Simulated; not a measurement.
# Simulated STM of Pd(111)-(2x2)-Bi, hcp site, part 3 of 3

Aim: Tersoff-Hamann images and vacuum spectra of Pd(111)-(2x2)-Bi, hcp site.

Plane-wave DFT, PBE, built-in PAW (the session's first sound run).

So far, work function, upper face (eV): step 2 (relaxing the slab) 3.83; step 3 (images and spectra) 3.84.

**4. A changed input**

Level of this step: plane-wave DFT, PBE, built-in PAW; Tersoff-Hamann images.

A run with a changed input: it repeats the earlier run that gave the images with kpoints.mp_grid.grid from [12, 12, 1] to [3, 3, 1]; its output block differs too.

The input, input.yaml:

```yaml
crystal:
  lattice:
    - [5.5012907576, 0.0, 0.0]
    - [2.7506453788, 4.7642575497, 0.0]
    - [0.0, 0.0, 26.1962055208]
  atoms:
    - { symbol: Pd, position: [0.0, 0.0, 0.3244744737] }
    - { symbol: Pd, position: [0.0, 0.5, 0.3244744737] }
    - { symbol: Pd, position: [0.5, 0.0, 0.3244744737] }
    - { symbol: Pd, position: [0.5, 0.5, 0.3244744737] }
    - { symbol: Pd, position: [0.1666666667, 0.1666666667, 0.4102079799] }
    - { symbol: Pd, position: [0.1666666667, 0.6666666667, 0.4102079799] }
    - { symbol: Pd, position: [0.6666666667, 0.1666666667, 0.4102079799] }
    - { symbol: Pd, position: [0.6666666667, 0.6666666667, 0.4102079799] }
    - { symbol: Pd, position: [0.3333333333, 0.3333333333, 0.4979779608] }
    - { symbol: Pd, position: [0.3324026643, 0.8337986679, 0.4985030434] }
    - { symbol: Pd, position: [0.8337986679, 0.3324026643, 0.4985030434] }
    - { symbol: Pd, position: [0.8337986679, 0.8337986679, 0.4985030434] }
    - { symbol: Pd, position: [0.0, 0.0, 0.5880391094] }
    - { symbol: Pd, position: [-0.0070039067, 0.5035019534, 0.5869914906] }
    - { symbol: Pd, position: [0.5035019534, -0.0070039067, 0.5869914906] }
    - { symbol: Pd, position: [0.5035019534, 0.5035019534, 0.5869914906] }
    - { symbol: Bi, position: [0.3333333333, 0.3333333333, 0.666483631] }
kpoints:
  mp_grid: { grid: [3, 3, 1] }
hamiltonian:
  xc: pbe
scf:
  occupations: { method: fermi_dirac, width: 0.05 }
  convergence: { dr2_threshold: 1.0e-09 }
  n_extra_bands: 33
efield:
  axis: 3
  dipole_correction: true
  ramp_position: 0.97
  ramp_width: 0.06
output:
  band_densities: [{ e_range: [-0.4, 0] }, { e_range: [0, 0.4] }]
  write_potential: true
  write_density: true
  volumetric_format: npy
```

The run is started by

```
$ dft run input.yaml --threads 4 --pin off --max-ram 12288MiB --backend cpu --events-out ev --progress --plain --runs-dir out
```

Numbers of over 12 decimals in the logs are rounded to 6 here.

The log of the run:

```text
[...]
Crystal: 17 atoms, lattice volume = 686.591 Å³
Basis set: ecut = 420 eV, 13389 PW (Γ)
Bands: 185, of which v1, the nominal top of the filled ones, is band 152 counted from 1 (151 counted from 0)
Symmetry: 6 space group operations
[...]
k-points: 3 of 9 (time reversal used)
[...]
SCF iter   1: F=—  HF=-123959.624597 eV  |F-HF|=—  |Δ(HF+E_count)|=         —  Δρ=1.13e-2  dr2=9.63e0  ethr=1.77e-3  p=0.282 e·Å  D=7.43e-2 V/Å  ΔV_dip=-1.95 eV  dr2_dipole=2.49e0  V_vac-E_F(+/−)=3.08/5.03 eV  ⟨swp⟩=7.3  Hψ=2337  notcnv=0  defer=32
[...]
SCF iter  19: F=-123959.336456 eV  HF=-123959.336456 eV  |F-HF|=1.02e-10  |Δ(HF+E_count)|=  3.35e-10  Δρ=8.30e-8  dr2=1.09e-10  ethr=1.00e-12  p=0.188 e·Å  D=4.95e-2 V/Å  ΔV_dip=-1.30 eV  dr2_dipole=4.81e-12  V_vac-E_F(+/−)=4.00/5.30 eV  ⟨swp⟩=16.3  Hψ=2237  notcnv=0
SCF 1 converged in 19 iterations: F = -123959.336456 eV  dr2 = 1.09e-10
[...]
SCF converged after 19 iterations
Free energy (F): -123959.336456 eV
[...]
Internal energy: -123959.058867 eV  (E = F + TS)
E sigma→0 (E₀):  -123959.197661 eV
Entropy (-TS):   -0.277589 eV (-16.329 meV/atom)
Fermi energy:    4.449213 eV
Dipole field:    D = 0.049509 V/Å  (p = 0.187855 e·Å, saw-weighted, corrected)
Work function:   Φ+ = 4.0035 eV   Φ− = 5.3005 eV
[...]
--- Band table (eV) ---
  k-point 0: bands = [... 148 lower, 4.6716, 4.7206, 4.7206, 4.8847, 4.8867, 4.8867, 5.4285, 5.4540, ... 29 higher]
  k-point 1: bands = [... 148 lower, 4.3133, 4.3819, 4.3873, 4.4331, 4.4384, 4.5998, 4.6309, 5.0677, ... 29 higher]
  k-point 2: bands = [... 148 lower, 4.2052, 4.2289, 4.2332, 4.2388, 4.2917, 4.3190, 4.3417, 4.3436, ... 29 higher]
--- Band densities, each state counted as filled ---
  window                                       electrons  max residual (eV)  cut levels
  e_range: [-0.4, 0]                           16.666667             1.9e-6           0
  e_range: [0, 0.4]                             4.666667             7.8e-6           0
```

Wall time 13 s (4 threads of AMD EPYC 9R14 (Zen 4), shared host); peak memory 1.9 GiB; 49 s of CPU time.

| quantity | this run | earlier run | difference |
| --- | --- | --- | --- |
| work function, upper face (eV) | 4.004 | 3.838 | 0.17 |
| work function, lower face (eV) | 5.300 | 5.253 | 0.047 |
| dipole along the normal (e·Å) | 0.1879 | 0.2050 | -0.017 |
| decay constant at -0.4 V (Å⁻¹) | 1.085 | 1.109 | -0.024 |
| corrugation at -0.4 V, setpoint from 3 Å (Å) | 1.966 | 1.198 | 0.77 |
| decay constant at +0.4 V (Å⁻¹) | 1.185 | 1.006 | 0.18 |

What moves beyond 0.01 in its unit (for the dipole 0.5 % and 5e-5 e·Å, for corrugations under 0.1 Å a tenth of their size): corrugation at -0.4 V, setpoint from 3 Å (+0.768 Å), decay constant at +0.4 V (+0.179 Å⁻¹), dipole along the normal (-0.0171 e·Å), work function, upper face (+0.166 eV) and work function, lower face (+0.0473 eV), among others.

The change shows in the results, which are not taken further.

**5. Varying the input**

Another changed input: it repeats the earlier run that gave the images with total_charge to -1 and crystal.symmetry to detect: false; its output block differs too.

Changes to input.yaml since step 4:

```diff
@@ -23,4 +23,5 @@
     - { symbol: Bi, position: [0.3333333333, 0.3333333333, 0.666483631] }
+  symmetry: { detect: false }
 kpoints:
-  mp_grid: { grid: [3, 3, 1] }
+  mp_grid: { grid: [12, 12, 1] }
 hamiltonian:
@@ -41 +42,2 @@
   volumetric_format: npy
+total_charge: -1
```

The log of the run:

```text
Error: efield: with total_charge ≠ 0 without external_charges — the saw-weighted dipole of a charged cell depends on the ramp position (the isolated-slab reference a dipole correction restores does not exist for a charged slab), so the field energy is ill-defined under the jellium convention; neutralise the cell or drop the efield: block, which crystal.periodic lets a charged slab do
```

It took 0.04 s on 4 threads; peak memory 0.04 GiB.

The program refused the input before any cycle.

The program's message: “Error: efield: with total_charge ≠ 0 without external_charges — the saw-weighted dipole of a charged cell depends on the ramp position (the isolated-slab reference a dipole correction restores does no …”

**6. What came out**

```
work function                                                          : 3.84 eV
filled states, sample bias -0.05 V, setpoint the mean density at 3 Å   : corrugation 0.85 Å, highest over Bi
filled states, sample bias -0.05 V, setpoint the mean density at 4.5 Å : corrugation 0.49 Å, highest over Bi
filled states, sample bias -0.4 V, setpoint the mean density at 3 Å    : corrugation 1.2 Å, highest over Bi
filled states, sample bias -0.4 V, setpoint the mean density at 4.5 Å  : corrugation 0.62 Å, highest over Bi
filled states, sample bias -1.2 V, setpoint the mean density at 3 Å    : corrugation 1.1 Å, highest over Bi
filled states, sample bias -1.2 V, setpoint the mean density at 4.5 Å  : corrugation 0.58 Å, highest over Bi
empty states, sample bias +0.05 V, setpoint the mean density at 3 Å    : corrugation 0.94 Å, highest over Bi
empty states, sample bias +0.05 V, setpoint the mean density at 4.5 Å  : corrugation 0.54 Å, highest over Bi
empty states, sample bias +0.4 V, setpoint the mean density at 3 Å     : corrugation 0.84 Å, highest over Bi
empty states, sample bias +0.4 V, setpoint the mean density at 4.5 Å   : corrugation 0.36 Å, highest over Bi
empty states, sample bias +1.2 V, setpoint the mean density at 3 Å     : corrugation 1.0 Å, highest over Bi
empty states, sample bias +1.2 V, setpoint the mean density at 4.5 Å   : corrugation 0.44 Å, highest over Bi
```

**Reading.** The bright spots lie over Bi in the filled states and over Bi in the empty states, with corrugations from 0.36 to 1.2 Å. Between 3 and 5 Å the density falls as exp(−2κz) with κ from 0.98 to 1.16 Å⁻¹, so the current drops by a factor of 7.0 to 10 per ångström. Windows of 0.1 eV or less hold few states of the mesh, so their images are sensitive to sampling. The Tersoff-Hamann model takes an s-wave tip and leaves out forces between tip and sample. The in-plane cell was held at the value typed in, not relaxed. Spin-orbit coupling is left out, which matters for the bands of elements this heavy.

[Logs are printed without paths, hosts, clocks, repeated set-up lines and the standing remarks that a program may print on its own settings, such as how far it seeks lower states.]

[Hosts, paths, dates, database ids (printed as entryN), source tags and the programs' standing remarks are cut or masked in the printed files.]
